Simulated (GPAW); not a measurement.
# Ti K ELNES/XANES of rock-salt (TiN)₁₋ₓ(TiC)ₓ at x = 0.875 from DFT, part 2 of 3

Aim: the Ti K edge in rock-salt (TiN)₁₋ₓ(TiC)ₓ at x = 0.875, one member of a composition series.

GPAW 26.7.0; X-ray absorption from dipole matrix elements to empty bands, plane-wave PAW PBE.

So far. Step 3 (The field without a hole): The mesh shows no gap, so the system is treated as a metal and the core electron is put at the Fermi level (neutral cell).

**5. Spectrum with XCH, Ti atom 1**

The holes are 6.1 Å apart. In GPAW the data set carries the hole's charge, so charge=0 means a charged cell and charge=-1 a neutral one. The excited electron is kept in the cell, where it fills the lowest empty states and screens the hole. After the field has converged, empty bands are computed with the density fixed and the dipole matrix elements are summed.

The absorber has 5 C at 2.16 Å and 1 N at 2.16 Å (octahedral).

File xas.py:

```python
import numpy as np
from ase import Atoms
from ase.parallel import parprint, paropen
from gpaw import GPAW, PW, FermiDirac, Mixer, MixerDif, setup_paths
from gpaw.test import gen
setup_paths.insert(0, '.')
gen('Ti', name='fch1s', xcname='PBE', corehole=(1, 0, 1), write_xml=True)
from gpaw.mpi import world
world.barrier()

atoms = Atoms('TiCTiCTiCTiCTiCTiCTiNTiC',
    cell=[[0, 4.317, 4.317],
     [4.317, 0, 4.317],
     [4.317, 4.317, 0]],
    scaled_positions=[[0.9996349, 0.9997534, 0.9997083],
     [0.7499044, 0.2494242, 0.2499073],
     [0.9994475, 0.999736, 0.4999634],
     [0.7498483, 0.2497573, 0.7498526],
     [0.9996856, 0.4998468, 0.9998011],
     [0.7499562, 0.7494228, 0.2499934],
     [0.999589, 0.4997268, 0.4997702],
     [0.749718, 0.7499521, 0.7498482],
     [0.4999093, 0.9998239, 0.9996424],
     [0.2497533, 0.2498289, 0.2498925],
     [0.499559, 0.9995267, 0.4998659],
     [0.2500053, 0.2493803, 0.749891],
     [0.4995727, 0.4994776, 0.0000068],
     [0.2497837, 0.7498295, 0.2499163],
     [0.4997339, 0.4992546, 0.499962],
     [0.2500019, 0.7495126, 0.7497351]],
    pbc=True)
atoms.calc = calc = GPAW(legacy_gpaw=True, mode=PW(500, force_complex_dtype=True), xc='PBE', setups={0: 'fch1s'},
    kpts={'size': (5, 5, 5), 'gamma': True}, occupations=FermiDirac(0.1),
    charge=-1, mixer=Mixer(0.1, 5, 50), maxiter=150,
    convergence={'density': 0.0001, 'eigenstates': 1e-6}, txt='scf.txt')
energy = atoms.get_potential_energy() + calc.get_reference_energy()
ef = calc.get_fermi_level()
out = dict(energy=energy, fermi=ef, forces=atoms.get_forces().tolist())
parprint(f'all-electron energy {energy:.4f} eV, Fermi level {ef:.4f} eV')
ev = np.array([[calc.get_eigenvalues(k, s) for k in range(len(calc.get_ibz_k_points()))] for s in range(calc.get_number_of_spins())])
out['homo'], out['lumo'], out['counts'] = ev[ev < ef].max(), ev[ev > ef].min(), sorted(set((ev < ef).sum((0, 2)).tolist()))
out['filled'] = (ev[:, 0] < ef).sum(1).tolist()

from ase.units import Ha
from gpaw.xas import dipole_matrix_elements
nb = int(calc.get_number_of_electrons() / 2) + 124
top, nb = nb, nb + 8 + nb // 12
nscf = calc.fixed_density(kpts={'size': (6, 6, 6), 'gamma': True}, nbands=nb,
    convergence={'bands': top, 'eigenstates': 5e-3}, maxiter=60, txt='nscf.txt')
cell = atoms.cell.array
ops = [cell.T @ U.T @ np.linalg.inv(cell.T) for U in nscf.wfs.kd.symmetry.op_scc]
E = np.arange(-6, 30, 0.1)
fwhm = np.interp(E, [4, 25], [0.94, 3.5])
Y, X, zero, highest = 0, 0, 1e9, 1e9
for spin in range(nscf.get_number_of_spins()):
    wfs = nscf.wfs
    mine = wfs.bd.get_slice()  # this rank's bands
    A = dipole_matrix_elements(wfs.setups[0])
    eps = np.zeros((wfs.kd.nibzkpts, nb))
    d = np.zeros((3, A.shape[1], wfs.kd.nibzkpts, nb), complex)
    for kpt in wfs.kpt_u:
        if kpt.s == spin and 0 in kpt.P_ani:
            eps[kpt.k, mine] = kpt.eps_n * Ha
            d[:, :, kpt.k, mine] = (kpt.weight * wfs.nspins / 2) ** 0.5 * np.inner(A, kpt.P_ani[0])
    world.sum(eps)
    world.sum(d)
    T = np.einsum('amkn,bmkn->abkn', d, d.conj()).real
    T = sum(np.einsum('ai,ijkn,bj->abkn', R, T, R) for R in ops) / len(ops)
    empty = eps > ef
    zero, highest = min(zero, eps[empty].min()), min(highest, eps[:, top - 1].min())
    lines = [(eps, T, empty)] if spin == 0 else lines + [(eps, T, empty)]
for eps, T, empty in lines:
    f = np.einsum('aakn->akn', T).reshape(3, -1)
    x = eps.ravel() - zero
    w = np.interp(x, E, fwhm) / 2.35482
    g = np.exp(-0.5 * ((E[:, None] - x) / w) ** 2) / (w * (2 * np.pi) ** 0.5)
    Y = Y + (f * empty.ravel()) @ g.T
    X = X + (f * ~empty.ravel()) @ g.T
out.update(E=E.round(2).tolist(), xas=Y.tolist(), xes=X.tolist(), zero=zero, valid=highest - zero, nk=len(eps), nb=nb)
for i in range(0, len(E), 10):
    parprint(f'{E[i]:7.2f}', *(f'{v:10.3e}' for v in Y[:, i]))
import json
with paropen('out.json', 'w') as f:
    json.dump(out, f)
```

The run is started by

```sh
OMP_NUM_THREADS=1 mpirun -n 4 gpaw python xas.py
```

Numbers of over 12 decimals in the logs are rounded to 6 here.

Log:

```text
Input parameters:
  charge: -1
  convergence: {density: 0.0001,
                eigenstates: 1e-06}
  kpts: {gamma: True,
         size: (5, 5, 5)}
  maxiter: 150
  mixer: {backend: pulay,
          beta: 0.1,
          method: separate,
          nmaxold: 5,
          weight: 50}
  mode: {ecut: 500.0,
         force_complex_dtype: True,
         name: pw}
  occupations: {fixmagmom: False,
                name: fermi-dirac,
                width: 0.1}
  setups: {0: fch1s}
  xc: PBE

Initialize ...

[... PAW data sets ...]

Reference energy: -189471.644721  # eV

Spin-paired calculation

[... convergence settings ...]
Symmetries present (total): 1
  [... symmetry matrices ...]

125 k-points: 5 x 5 x 5 Monkhorst-Pack grid
63 k-points in the irreducible part of the Brillouin zone
       k-points in crystal coordinates                weights
   0:     0.00000000    0.00000000    0.00000000          1/125
   1:     0.00000000    0.00000000    0.20000000          2/125
   2:     0.00000000    0.00000000    0.40000000          2/125
   3:     0.00000000    0.20000000   -0.40000000          2/125
   4:     0.00000000    0.20000000   -0.20000000          2/125
   5:     0.00000000    0.20000000    0.00000000          2/125
   6:     0.00000000    0.20000000    0.20000000          2/125
   7:     0.00000000    0.20000000    0.40000000          2/125
   8:     0.00000000    0.40000000   -0.40000000          2/125
   9:     0.00000000    0.40000000   -0.20000000          2/125
          ...
  62:     0.40000000    0.40000000    0.40000000          2/125

Wave functions: Plane wave expansion
  Cutoff energy: 500.000 eV
  Number of coefficients (min, max): 4015, 4098
  Pulay-stress correction: 0.000000 eV/Ang^3 (de/decut=0.000000)
  Using FFTW library
  Wavefunction extrapolation:
    Improved wavefunction reuse through dual PAW basis

Occupation numbers: Fermi-Dirac:
  width: 0.1000  # eV

Eigensolver
   Davidson(niter=2)

Densities:
  Coarse grid: 32*32*32 grid
  Fine grid: 64*64*64 grid
  Total Charge: 0.000000

Density mixing:
  Method: separate
  Backend: pulay
  Linear mixing parameter: 0.1
  old densities: 5
  Width of damping distribution: 1.1
  Damping of long wavelength oscillations: 50

[... Hamiltonian set-up ...]
Number of atoms: 16
Number of atomic orbitals: 136
Number of bands in calculation: 82
Number of valence electrons: 130
Bands to converge: occupied

... initialized

Initializing position-dependent things.

Density initialized from atomic densities
Creating initial wave functions:
  82 bands from LCAO basis set

                           Ti
                    Ti
                      Ti

               Ti   C     Ti
              C    Ti
               C
        C     Ti   C

       Ti   N
              C
       C

Atomic positions and initial magnetic moments

Positions:
   0 Ti     8.631676    8.631165    8.631359    ( 0.0000,  0.0000,  0.0000)
   1 C      2.155614    4.316187    4.314102    ( 0.0000,  0.0000,  0.0000)
   2 Ti     6.474202    6.472957    8.630475    ( 0.0000,  0.0000,  0.0000)
   3 C      4.315316    6.474209    4.315297    ( 0.0000,  0.0000,  0.0000)
   4 Ti     6.473980    8.631784    6.473481    ( 0.0000,  0.0000,  0.0000)
   5 C      4.314480    4.316782    6.472819    ( 0.0000,  0.0000,  0.0000)
   6 Ti     4.314829    6.472734    6.472546    ( 0.0000,  0.0000,  0.0000)
[...]
13 N      4.315903    2.157205    4.315330    ( 0.0000,  0.0000,  0.0000)
  14 Ti     4.313618    4.315687    4.312633    ( 0.0000,  0.0000,  0.0000)
  15 C      6.472252    4.315865    4.314904    ( 0.0000,  0.0000,  0.0000)

Unit cell:
           periodic     x           y           z      points  spacing
  1. axis:    yes    0.000000    4.317000    4.317000    32     0.1558
  2. axis:    yes    4.317000    0.000000    4.317000    32     0.1558
  3. axis:    yes    4.317000    4.317000    0.000000    32     0.1558

  Lengths:   6.105160   6.105160   6.105160
  Angles:   60.000000  60.000000  60.000000

Effective grid spacing dv^(1/3) = 0.1700

iter:   1  -179.389516
iter:   2  -161.084489   -0.18  -0.92
iter:   3  -156.690859   -0.42  -1.02
iter:   4  -152.378040   +0.20  -1.11
iter:   5  -154.575313   +0.01  -1.48
iter:   6  -157.296942   -0.24  -1.60
iter:   7  -156.921831   -0.56  -1.46
iter:   8  -153.729001   -0.81  -1.41
iter:   9  -152.800569   -1.12  -1.59
iter:  10  -152.607636   -1.07  -1.83
iter:  11  -152.637989   -1.31  -2.09
iter:  12  -152.655681c  -1.84  -2.43
iter:  13  -152.651118c  -2.87  -2.65
iter:  14  -152.651634c  -3.48  -2.98
iter:  15  -152.652650c  -3.25  -3.13
iter:  16  -152.651799c  -4.12  -3.31
iter:  17  -152.651413c  -4.41  -3.56
iter:  18  -152.651430c  -4.96  -3.93
iter:  19  -152.651617c  -4.77  -3.97
iter:  20  -152.651444c  -5.24  -3.80
iter:  21  -152.651424c  -5.22  -4.17c
iter:  22  -152.651462c  -6.02c -4.17c

Converged after 22 iterations.

Dipole moment: (0.224160, 0.228933, 0.317797) |e|*Ang

Energy contributions relative to reference atoms: (reference = -189471.644721)

Kinetic:       +137.770201
Potential:     -147.822354
External:        +0.000000
XC:            -142.465479
Entropy (-ST):   -0.148996
Local:           -0.059333
SIC:             +0.000000
--------------------------
Free energy:   -152.725960
Extrapolated:  -152.651462

Showing only first 2 kpts
 Kpt  Band  Eigenvalues  Occupancy
  0    63     10.23276    1.97073
  0    64     10.71171    0.71787
  0    65     10.72866    0.64183
  0    66     10.72889    0.64083

  1    63     10.13769    1.98858
  1    64     10.16759    1.98464
  1    65     10.40770    1.84259
[...]
Fermi level: 10.65371

No gap
No difference between direct/indirect transitions

Forces in eV/Ang:
  0 Ti    0.00836   -0.45422    0.01103
  1 C    -0.46474   -0.02923    0.00226
  2 Ti   -0.06491    0.04130    0.01975
  3 C    -0.00420    0.50522   -0.01453
  4 Ti   -0.01218    0.00766   -0.00681
  5 C     0.00088   -0.03547    0.46780
  6 Ti    0.00881    0.04773    0.05490
[...]
13 N    -0.01541   -0.19566   -0.01502
 14 Ti    0.01496    0.06967    0.02664
 15 C     0.48168   -0.02090   -0.01483
Scalar-relativistic atomic PBE calculation for Ti (Titanium, Z=22)
Core hole in 1s state (1s occupation: 1.0)
600 radial gridpoints.
|------------------------------------------------|
|------------------------------------------------|
[... the atom generator's iteration count ...]

Energy contributions:
-------------------------
Kinetic:     +674.447474
XC:           -35.419629
Potential:  -1308.910167
-------------------------
Total:       -669.882321

state      eigenvalue         ekin         rmax
-----------------------------------------------
1s^1.0 :  -188.328446   241.595575        0.045
2s^2.0 :   -22.066272    44.136720        0.261
2p^6.0 :   -19.008306    43.727640        0.209
3s^2.0 :    -2.998602     9.442615        0.829
3p^6.0 :    -2.109826     8.339293        0.841
3d^2.0 :    -0.656112     5.317940        0.856
4s^2.0 :    -0.453889     1.327875        2.530
4p^0.0 :    -0.294989     0.947178        2.971
-----------------------------------------------
(units: Bohr and Hartree)

Generating PAW setup
Kinetic energy of the core from tauc = 595.323382
Cutoffs:
rc(s)=2.400
rc(p)=2.000
rc(d)=2.000
rc(vbar)=1.800
rc(comp)=2.300
rc(nct)=2.400

Kinetic energy of the core states: 592.234858
Charge: 1.0
Core electrons: 9.0
Valence electrons: 12.0
Pseudo-core charge: 0.000000
Shape function alpha=1.890
Pseudo-electron charge 5.313599
state    eigenvalue         norm
--------------------------------
3s(2) :    -2.998602     0.216592
4s(2) :    -0.453889     1.019903
3p(6) :    -2.109826     0.333325
4p(0) :    -0.294989     0.968752
3d(2) :    -0.656112     0.420330
*d    :     0.343888
--------------------------------

Diagonalizing with gridspacing h=0.050

state   all-electron     PAW
-------------------------------
3s:      -2.998602    -2.998884
3p:      -2.109826    -2.110472
3d:      -0.656112    -0.656704
*f:                   -0.028297
-------------------------------
all-electron energy -189624.2962 eV, Fermi level 10.6537 eV
[...]
27.00  4.494e-07  4.556e-07  4.494e-07
  28.00  5.503e-07  5.368e-07  5.504e-07
  29.00  6.055e-07  5.724e-07  6.056e-07
```

Run time: 12 min. Hardware: 4 MPI ranks of Arm Neoverse V1, shared host; peak memory 1.1 GiB.

The Ti K spectrum, Ti atom 1, excited-electron core hole (neutral cell) (energy from the lowest empty level; intensity scaled to a mean of 1 over the first 20 eV):

```tsv
E (eV)	isotropic	ε ∥ x	ε ∥ y
-2.0	0.00	0.00	0.00
-1.5	0.00	0.00	0.00
-1.0	0.00	0.00	0.00
-0.5	0.03	0.04	0.01
0.0	0.11	0.14	0.05
0.5	0.13	0.17	0.06
1.0	0.10	0.12	0.05
1.5	0.11	0.13	0.07
2.0	0.15	0.16	0.11
2.5	0.21	0.23	0.18
3.0	0.34	0.38	0.25
3.5	0.39	0.46	0.25
4.0	0.31	0.33	0.26
4.5	0.38	0.34	0.45
5.0	0.51	0.48	0.57
5.5	0.53	0.52	0.56
6.0	0.48	0.48	0.48
6.5	0.33	0.34	0.30
7.0	0.17	0.17	0.17
7.5	0.11	0.08	0.16
8.0	0.15	0.10	0.24
8.5	0.26	0.20	0.38
9.0	0.42	0.35	0.56
9.5	0.61	0.53	0.76
10.0	0.81	0.74	0.95
10.5	0.97	0.93	1.04
11.0	1.05	1.05	1.06
11.5	1.08	1.08	1.09
12.0	1.12	1.08	1.19
12.5	1.23	1.16	1.38
13.0	1.45	1.37	1.63
13.5	1.70	1.63	1.84
14.0	1.84	1.81	1.90
14.5	1.84	1.85	1.83
15.0	1.80	1.81	1.77
15.5	1.81	1.81	1.82
16.0	1.93	1.90	2.00
16.5	2.12	2.05	2.24
17.0	2.29	2.21	2.45
17.5	2.37	2.30	2.52
18.0	2.32	2.28	2.41
18.5	2.14	2.13	2.17
19.0	1.90	1.92	1.87
19.5	1.68	1.71	1.61
20.0	1.50	1.54	1.43
20.5	1.38	1.42	1.31
21.0	1.29	1.32	1.23
21.5	1.21	1.23	1.17
22.0	1.12	1.13	1.10
22.5	1.04	1.04	1.04
23.0	0.97	0.96	0.98
23.5	0.91	0.90	0.93
24.0	0.88	0.87	0.90
24.5	0.86	0.85	0.88
25.0	0.86	0.85	0.88
25.5	0.88	0.87	0.91
26.0	0.93	0.92	0.95
26.5	1.01	1.00	1.03
27.0	1.12	1.12	1.13
27.5	1.24	1.24	1.24
28.0	1.35	1.37	1.33
28.5	1.44	1.46	1.40
29.0	1.48	1.50	1.42
29.5	1.47	1.51	1.41
```

Main maxima below 29 eV (height): 3.4 eV (0.40), 5.4 eV (0.54), 14.2 eV (1.85) and 17.6 eV (2.38). A K edge sees empty p states. The first eV above the zero hold little dipole weight, as the lowest empty bands are of d character; the main edge, of 4p character, rises through 0.6 near 10 eV above the zero.

The total-energy difference is 4983.65 eV. One term is added: -22.82 eV, since the hole is spin-paired here and a spin-polarised one costs that much less in the free atom (computed apart). The photon energy is then 4960.83 eV. The tabulated edge of the element is 4966 eV. The functional leaves an error of a few eV in such absolute values.

**6. Reference energy of the cell**

The absorbing element, whose data set is made anew, changes for the next run, so it gets a reference energy of its own.

File scf.py:

```python
import numpy as np
from ase import Atoms
from ase.parallel import parprint, paropen
from gpaw import GPAW, PW, FermiDirac, Mixer, MixerDif, setup_paths
from gpaw.test import gen
setup_paths.insert(0, '.')
gen('N', name='nch1s', xcname='PBE', corehole=(1, 0, 0), write_xml=True)
from gpaw.mpi import world
world.barrier()

atoms = Atoms('TiCTiCTiCTiCTiCTiCTiNTiC',
    cell=[[0, 4.317, 4.317],
     [4.317, 0, 4.317],
     [4.317, 4.317, 0]],
    scaled_positions=[[0.9996349, 0.9997534, 0.9997083],
     [0.7499044, 0.2494242, 0.2499073],
     [0.9994475, 0.999736, 0.4999634],
     [0.7498483, 0.2497573, 0.7498526],
     [0.9996856, 0.4998468, 0.9998011],
     [0.7499562, 0.7494228, 0.2499934],
     [0.999589, 0.4997268, 0.4997702],
     [0.749718, 0.7499521, 0.7498482],
     [0.4999093, 0.9998239, 0.9996424],
     [0.2497533, 0.2498289, 0.2498925],
     [0.499559, 0.9995267, 0.4998659],
     [0.2500053, 0.2493803, 0.749891],
     [0.4995727, 0.4994776, 0.0000068],
     [0.2497837, 0.7498295, 0.2499163],
     [0.4997339, 0.4992546, 0.499962],
     [0.2500019, 0.7495126, 0.7497351]],
    pbc=True)
atoms.calc = calc = GPAW(legacy_gpaw=True, mode=PW(500, force_complex_dtype=True), xc='PBE', setups={13: 'nch1s'},
    kpts={'size': (5, 5, 5), 'gamma': True}, occupations=FermiDirac(0.1),
    charge=0, mixer=Mixer(0.1, 5, 50), maxiter=150,
    convergence={'density': 0.0001, 'eigenstates': 1e-6}, txt='scf.txt')
energy = atoms.get_potential_energy() + calc.get_reference_energy()
ef = calc.get_fermi_level()
out = dict(energy=energy, fermi=ef, forces=atoms.get_forces().tolist())
parprint(f'all-electron energy {energy:.4f} eV, Fermi level {ef:.4f} eV')
ev = np.array([[calc.get_eigenvalues(k, s) for k in range(len(calc.get_ibz_k_points()))] for s in range(calc.get_number_of_spins())])
out['homo'], out['lumo'], out['counts'] = ev[ev < ef].max(), ev[ev > ef].min(), sorted(set((ev < ef).sum((0, 2)).tolist()))
out['filled'] = (ev[:, 0] < ef).sum(1).tolist()
import json
with paropen('out.json', 'w') as f:
    json.dump(out, f)
```

The run is started by

```sh
OMP_NUM_THREADS=1 mpirun -n 4 gpaw python scf.py
```

Log:

```text
Input parameters:
  convergence: {density: 0.0001,
                eigenstates: 1e-06}
  kpts: {gamma: True,
         size: (5, 5, 5)}
  maxiter: 150
  mixer: {backend: pulay,
          beta: 0.1,
          method: separate,
          nmaxold: 5,
          weight: 50}
  mode: {ecut: 500.0,
         force_complex_dtype: True,
         name: pw}
  occupations: {fixmagmom: False,
                name: fermi-dirac,
[...]
2s(2) :    -0.682897     1.073459
*s    :     0.317103
2p(3) :    -0.260504     0.953429
*p    :     0.739496
*d    :     0.000000
--------------------------------

Diagonalizing with gridspacing h=0.050

state   all-electron     PAW
-------------------------------
2s:      -0.682897    -0.683965
2p:      -0.260504    -0.262602
*d:                    0.047814
*f:                    0.075943
-------------------------------
all-electron energy -194607.9454 eV, Fermi level 10.5760 eV
[key lines of the parts left out:]
Converged after 25 iterations.
Dipole moment: (0.226537, 0.225891, 0.320373) |e|*Ang
Free energy:   -140.761201
Fermi level: 10.57602
```

Wall time 4.4 min (4 MPI ranks); peak memory 0.46 GiB; 17 min of CPU time.

Reference energy: -194607.945 eV with the cores included.

[end of part 2 of 3]

[Banner, clock and machine lines of the logs are left out without a mark of their own.]

[Logs are printed without paths, hosts, clocks, repeated set-up lines and the standing remarks that a program may print on its own settings, such as how far it seeks lower states.]

[Hosts, paths, dates, database ids (printed as entryN), source tags and the programs' standing remarks are cut or masked in the printed files.]

[Lists of maxima count a maximum above −3 eV only where it reaches 4 % of the highest in the window and stands out from its surroundings by 2 % of it (1.5 % where it reaches 55 %); shoulders and weaker maxima are passed over, and of the rest the first, up to two pre-edge ones and the few strongest are named.]
